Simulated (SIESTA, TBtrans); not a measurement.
**11 atomic layers of Ge(001) between CoSi2(001) leads (relaxed at zero bias, lead layers held): electron transport**

A study of how the conductance of 11 atomic layers of Ge(001) between CoSi2(001) leads (relaxed at zero bias, lead layers held) changes with the level of theory. The current runs along the third cell vector; the first and last atoms are layers of the leads.

Main program and level: SIESTA 5.4.2 and TBtrans 5.4.2; PBE, numerical atomic orbitals (DZP), PseudoDojo norm-conserving files converted to PSML; other levels are named step by step, in the first sound run; inputs show where later runs differ.

Most raw output is cut from this account.

## (1) Set-up

The cell holds 49 atoms: 12 Co, 26 Si and 11 Ge. Its edges and angles: a = 3.818 Å, b = 3.818 Å, c = 50.510 Å, α = 90.0°, β = 90.0°, γ = 90.0°. Regions: left electrode layer, 12 atoms (4 Co and 8 Si); scattering region, 25 atoms (4 Co, 10 Si and 11 Ge); right electrode layer, 12 atoms (4 Co and 8 Si). The structure's axis is c.

## (2) Relaxing the channel

Contact distances set the coupling to the leads, so they are relaxed before any transport step; the lead layers are held so that they stay copies of the electrode cell.

The input, RELAX.fdf:

```
SystemLabel RELAX
NumberOfAtoms 49
NumberOfSpecies 3
%block ChemicalSpeciesLabel
  1 27 Co
  2 14 Si
  3 32 Ge
%endblock ChemicalSpeciesLabel
LatticeConstant 1.0 Ang
%block LatticeVectors
  3.818377 0.000000 0.000000
  0.000000 3.818377 0.000000
  0.000000 0.000000 50.510000
%endblock LatticeVectors
AtomicCoordinatesFormat Ang
%block AtomicCoordinatesAndAtomicSpecies
  0.000000 0.000000 0.675000 1
  1.909188 0.000000 2.025000 2
  0.000000 1.909188 2.025000 2
  1.909188 1.909188 3.375000 1
  1.909188 0.000000 4.725000 2
  0.000000 1.909188 4.725000 2
  0.000000 0.000000 6.075000 1
  1.909188 0.000000 7.425000 2
  0.000000 1.909188 7.425000 2
  1.909188 1.909188 8.775000 1
  1.909188 0.000000 10.125000 2
  0.000000 1.909188 10.125000 2
  0.000000 0.000000 11.475000 1
  1.909188 0.000000 12.825000 2
  0.000000 1.909188 12.825000 2
  1.909188 1.909188 14.175000 1
  1.909188 0.000000 15.525000 2
  0.000000 1.909188 15.525000 2
  0.000000 0.000000 16.975000 3
  1.909188 0.000000 18.496000 3
  1.909188 1.909188 20.017000 3
  0.000000 1.909188 21.538000 3
  0.000000 0.000000 23.059000 3
  1.909188 0.000000 24.580000 3
  1.909188 1.909188 26.101000 3
  0.000000 1.909188 27.622000 3
  0.000000 0.000000 29.143000 3
  1.909188 0.000000 30.664000 3
  1.909188 1.909188 32.185000 3
  1.909188 0.000000 33.635000 2
  0.000000 1.909188 33.635000 2
  0.000000 0.000000 34.985000 1
  1.909188 0.000000 36.335000 2
  0.000000 1.909188 36.335000 2
  1.909188 1.909188 37.685000 1
  1.909188 0.000000 39.035000 2
  0.000000 1.909188 39.035000 2
  0.000000 0.000000 40.385000 1
  1.909188 0.000000 41.735000 2
  0.000000 1.909188 41.735000 2
  1.909188 1.909188 43.085000 1
  1.909188 0.000000 44.435000 2
  0.000000 1.909188 44.435000 2
  0.000000 0.000000 45.785000 1
  1.909188 0.000000 47.135000 2
  0.000000 1.909188 47.135000 2
  1.909188 1.909188 48.485000 1
  1.909188 0.000000 49.835000 2
  0.000000 1.909188 49.835000 2
%endblock AtomicCoordinatesAndAtomicSpecies
XC.Functional GGA
XC.Authors PBE
PAO.BasisSize DZP
PAO.EnergyShift 0.01 Ry
PAO.SplitNorm 0.15
Mesh.Cutoff 200 Ry
ElectronicTemperature 1200 K
Spin non-polarized
MaxSCFIterations 100
SCF.MustConverge false
SCF.DM.Tolerance 0.001
SCF.H.Tolerance 0.01 eV
SCF.Mixer.Method Pulay
SCF.Mixer.Weight 0.1
SCF.Mixer.History 8
WriteMullikenPop 1
%block kgrid.MonkhorstPack
  3 0 0 0.0
  0 3 0 0.0
  0 0 1 0.0
%endblock kgrid.MonkhorstPack
MD.TypeOfRun Broyden
MD.Steps 14
MD.MaxForceTol 0.1 eV/Ang
MD.MaxDispl 0.15 Ang
Geometry.Must.Converge false
WriteForces true
WriteMDXmol true
%block Geometry.Constraints
  atom [1 -- 12]
  atom [38 -- 49]
%endblock Geometry.Constraints
```

Launch:

```bash
OMP_NUM_THREADS=1 mpirun -n 8 siesta RELAX.fdf > relax.out
```

Elapsed: 11 min, on 8 MPI ranks of Arm Neoverse V1, shared host; peak memory 2.1 GiB.

Relaxation path:

```
step  energy less that of the first step (eV)
   1                                   0.0000
   2                                  -0.4685
   3                                  -1.0003
   4                                  -1.0969
   5                                  -1.2632
   6                                  -1.3171
   7                                  -1.4100
   8                                  -1.4191
   9                                  -1.4309
```

The atoms that moved most (Å):

```
atom     dx     dy      dz  length
Si30  0.000  0.000   0.285   0.285
Si17  0.000  0.000  -0.277   0.277
Ge28  0.000  0.000  -0.201   0.201
Ge20  0.000  0.000   0.200   0.200
Ge27  0.000  0.000  -0.175   0.175
Ge21  0.000  0.000   0.175   0.175
Si33  0.000  0.000   0.144   0.144
Ge26  0.000  0.000  -0.131   0.131
```

This step gave:

```yaml
free_energy: -79684.8510 eV
fermi_energy: -4.282 eV
orbitals: 764
largest_force_component_on_a_free_atom: 0.07262 eV/Å
geometry_steps: 10
```

The path lists 9 of the run's 10 geometries; the energy of the last one is missing from the table. From the first geometry to the last the energy changes by -1.44 eV.

## (3) Bulk run of the lead

This step: PBE, numerical atomic orbitals (DZP), PseudoDojo norm-conserving files converted to PSML; periodic bulk run (SIESTA 5.4.2).

System of this step: principal layer of the lead. The cell holds 12 atoms: 4 Co and 8 Si. Its edges and angles: a = 3.818 Å, b = 3.818 Å, c = 10.800 Å, α = 90.0°, β = 90.0°, γ = 90.0°. The structure's axis is c.

The half-infinite leads enter through self-energies, which come from the Hamiltonian of one bulk principal layer. This run also gives the lead's Fermi level, to which the junction is matched.

The input, ELEC.fdf:

```
SystemLabel ELEC
NumberOfAtoms 12
NumberOfSpecies 3
%block ChemicalSpeciesLabel
  1 27 Co
  2 14 Si
  3 32 Ge
%endblock ChemicalSpeciesLabel
LatticeConstant 1.0 Ang
%block LatticeVectors
  3.818377 0.000000 0.000000
  0.000000 3.818377 0.000000
  0.000000 0.000000 10.800000
%endblock LatticeVectors
AtomicCoordinatesFormat Ang
%block AtomicCoordinatesAndAtomicSpecies
  0.000000 0.000000 0.675000 1
  1.909188 0.000000 2.025000 2
  0.000000 1.909188 2.025000 2
  1.909188 1.909188 3.375000 1
  1.909188 0.000000 4.725000 2
  0.000000 1.909188 4.725000 2
  0.000000 0.000000 6.075000 1
  1.909188 0.000000 7.425000 2
  0.000000 1.909188 7.425000 2
  1.909188 1.909188 8.775000 1
  1.909188 0.000000 10.125000 2
  0.000000 1.909188 10.125000 2
%endblock AtomicCoordinatesAndAtomicSpecies
XC.Functional GGA
XC.Authors PBE
PAO.BasisSize DZP
PAO.EnergyShift 0.01 Ry
PAO.SplitNorm 0.15
Mesh.Cutoff 300 Ry
ElectronicTemperature 300 K
Spin non-polarized
MaxSCFIterations 200
SCF.MustConverge true
SCF.DM.Tolerance 0.0001
SCF.H.Tolerance 0.001 eV
SCF.Mixer.Method Pulay
SCF.Mixer.Weight 0.05
SCF.Mixer.History 10
WriteMullikenPop 1
%block kgrid.MonkhorstPack
  6 0 0 0.0
  0 6 0 0.0
  0 0 10 0.0
%endblock kgrid.MonkhorstPack
Diag.ParallelOverK true
TS.HS.Save true
TS.DE.Save true
```

Launch:

```bash
OMP_NUM_THREADS=1 mpirun -n 8 siesta ELEC.fdf > periodic.lead.out
```

Wall time 17 s (8 MPI ranks); peak memory 1.7 GiB.

This step gave:

| Item | Value |
| --- | --- |
| free energy | -17578.6130 eV |
| Fermi energy | -4.716 eV |
| orbitals | 180 |
| largest coupling past the next principal layer | 0 eV |

SIESTA lists orbital radii in bohr. The longest on the lead's atoms, 6.84 bohr, is 3.62 Å, so two such orbitals overlap up to 7.24 Å; the nearest atoms of layers two apart are 12.30 Å apart. The projectors of the pseudopotentials let the Hamiltonian reach a little farther than the overlap.

The open system couples each principal layer to its neighbours alone. The stored Hamiltonian has no element past the next layer.

## (4) Self-consistent junction, 0 V, case PBE, DZP, periodic

This step: PBE, numerical atomic orbitals (DZP), PseudoDojo norm-conserving files converted to PSML; periodic run of the junction (SIESTA 5.4.2).

System of this step: 11 atomic layers of Ge(001) between CoSi2(001) leads as built, then relaxed. The cell holds 49 atoms: 12 Co, 26 Si and 11 Ge. Its edges and angles: a = 3.818 Å, b = 3.818 Å, c = 50.510 Å, α = 90.0°, β = 90.0°, γ = 90.0°. Regions: left electrode layer, 12 atoms (4 Co and 8 Si); scattering region, 25 atoms (4 Co, 10 Si and 11 Ge); right electrode layer, 12 atoms (4 Co and 8 Si). The structure's axis is c.

The junction runs as a periodic cell, and its Hamiltonian is saved for the transmission.

The input, DEV.fdf:

```
SystemLabel DEV
NumberOfAtoms 49
NumberOfSpecies 3
%block ChemicalSpeciesLabel
  1 27 Co
  2 14 Si
  3 32 Ge
%endblock ChemicalSpeciesLabel
LatticeConstant 1.0 Ang
%block LatticeVectors
  3.818377 0.000000 0.000000
  0.000000 3.818377 0.000000
  0.000000 0.000000 50.510000
%endblock LatticeVectors
AtomicCoordinatesFormat Ang
%block AtomicCoordinatesAndAtomicSpecies
  0.000000 0.000000 0.675000 1
  1.909188 0.000000 2.025000 2
  0.000000 1.909188 2.025000 2
  1.909188 1.909188 3.375000 1
  1.909188 0.000000 4.725000 2
  0.000000 1.909188 4.725000 2
  0.000000 0.000000 6.075000 1
  1.909188 0.000000 7.425000 2
  0.000000 1.909188 7.425000 2
  1.909188 1.909188 8.775000 1
  1.909188 0.000000 10.125000 2
  0.000000 1.909188 10.125000 2
  -0.000000 -0.000000 11.438804 1
  1.909188 -0.000000 12.700932 2
  -0.000000 1.909188 12.714858 2
  1.909188 1.909188 14.094694 1
  1.909188 -0.000000 15.248241 2
  -0.000000 1.909188 15.413086 2
  -0.000000 0.000000 17.044623 3
  1.909188 -0.000000 18.696121 3
  1.909188 1.909188 20.191973 3
  -0.000000 1.909188 21.667375 3
  -0.000000 -0.000000 23.128089 3
  1.909188 -0.000000 24.579130 3
  1.909188 1.909188 26.030317 3
  -0.000000 1.909188 27.490927 3
  -0.000000 -0.000000 28.967854 3
  1.909188 -0.000000 30.463460 3
  1.909188 1.909188 32.119263 3
  1.909188 -0.000000 33.919965 2
  -0.000000 1.909188 33.751957 2
  0.000000 -0.000000 35.072303 1
  1.909188 -0.000000 36.479104 2
  -0.000000 1.909188 36.464372 2
  1.909188 1.909188 37.751111 1
  1.909188 -0.000000 39.098431 2
  -0.000000 1.909188 39.082612 2
  0.000000 0.000000 40.385000 1
  1.909188 0.000000 41.735000 2
  0.000000 1.909188 41.735000 2
  1.909188 1.909188 43.085000 1
  1.909188 0.000000 44.435000 2
  0.000000 1.909188 44.435000 2
  0.000000 0.000000 45.785000 1
  1.909188 0.000000 47.135000 2
  0.000000 1.909188 47.135000 2
  1.909188 1.909188 48.485000 1
  1.909188 0.000000 49.835000 2
  0.000000 1.909188 49.835000 2
%endblock AtomicCoordinatesAndAtomicSpecies
XC.Functional GGA
XC.Authors PBE
PAO.BasisSize DZP
PAO.EnergyShift 0.01 Ry
PAO.SplitNorm 0.15
Mesh.Cutoff 300 Ry
ElectronicTemperature 300 K
Spin non-polarized
MaxSCFIterations 200
SCF.MustConverge true
SCF.DM.Tolerance 0.0001
SCF.H.Tolerance 0.001 eV
SCF.Mixer.Method Pulay
SCF.Mixer.Weight 0.05
SCF.Mixer.History 10
WriteMullikenPop 1
%block kgrid.MonkhorstPack
  6 0 0 0.0
  0 6 0 0.0
  0 0 2 0.0
%endblock kgrid.MonkhorstPack
%block TS.Elecs
  Left
  Right
%endblock TS.Elecs
%block TS.Elec.Left
  HS ELEC.TSHS
  DM-init bulk
  chemical-potential Left
  semi-inf-direction -A3
  electrode-position 1
  bulk true
  Eta 0.0001 eV
  Out-of-core true
  tbt.Out-of-core false
%endblock TS.Elec.Left
%block TS.Elec.Right
  HS ELEC.TSHS
  DM-init bulk
  chemical-potential Right
  semi-inf-direction +A3
  electrode-position end -1
  bulk true
  Eta 0.0001 eV
  Out-of-core true
  tbt.Out-of-core false
%endblock TS.Elec.Right
%block TS.ChemPots
  Left
  Right
%endblock TS.ChemPots
%block TS.ChemPot.Left
  mu V/2
  contour.eq
    begin
      C-Left
      T-Left
    end
%endblock TS.ChemPot.Left
%block TS.Contour.C-Left
  part circle
  from -120.0 eV + V/2 to -10 kT + V/2
  points 40
  method g-legendre
%endblock TS.Contour.C-Left
%block TS.Contour.T-Left
  part tail
  from prev to inf
  points 10
  method g-fermi
%endblock TS.Contour.T-Left
%block TS.ChemPot.Right
  mu -V/2
  contour.eq
    begin
      C-Right
      T-Right
    end
%endblock TS.ChemPot.Right
%block TS.Contour.C-Right
  part circle
  from -120.0 eV - V/2 to -10 kT - V/2
  points 40
  method g-legendre
%endblock TS.Contour.C-Right
%block TS.Contour.T-Right
  part tail
  from prev to inf
  points 10
  method g-fermi
%endblock TS.Contour.T-Right
TS.Elecs.Neglect.Principal true
TS.Contours.Eq.Pole 2.5 eV
%block TS.Contours.nEq
  neq
%endblock TS.Contours.nEq
%block TS.Contour.nEq.neq
  part line
  from -|V|/2 - 5 kT to |V|/2 + 5 kT
  delta 0.02 eV
  method mid-rule
%endblock TS.Contour.nEq.neq
Diag.ParallelOverK true
SaveElectrostaticPotential true
DM.UseSaveDM true
SolutionMethod diagon
TS.HS.Save true
```

Launch:

```bash
OMP_NUM_THREADS=1 mpirun -n 8 siesta DEV.fdf > periodic.scf0.out
```

It took 7.2 min on 8 MPI ranks; peak memory 3.1 GiB.

Numbers from this step:

```
free energy  : -79686.0859 eV
Fermi energy : -4.268 eV
orbitals     : 764
lead step    : -0.03013 eV
```

This run is periodic; the leads' self-energies come in only at the next step. Counted from each run's Fermi level, the end layer's on-site energies lie 0.030 eV from those of the bulk electrode, a small step on average. The largest force on an atom between the electrode layers is 0.38 eV/Å.

(Part 1 of 2 ends here.)

[Logs are printed without paths, hosts, clocks, repeated set-up lines and the standing remarks that a program may print on its own settings, such as how far it seeks lower states.]

[Hosts, paths, dates, database ids (printed as entryN), source tags and the programs' standing remarks are cut or masked in the printed files.]
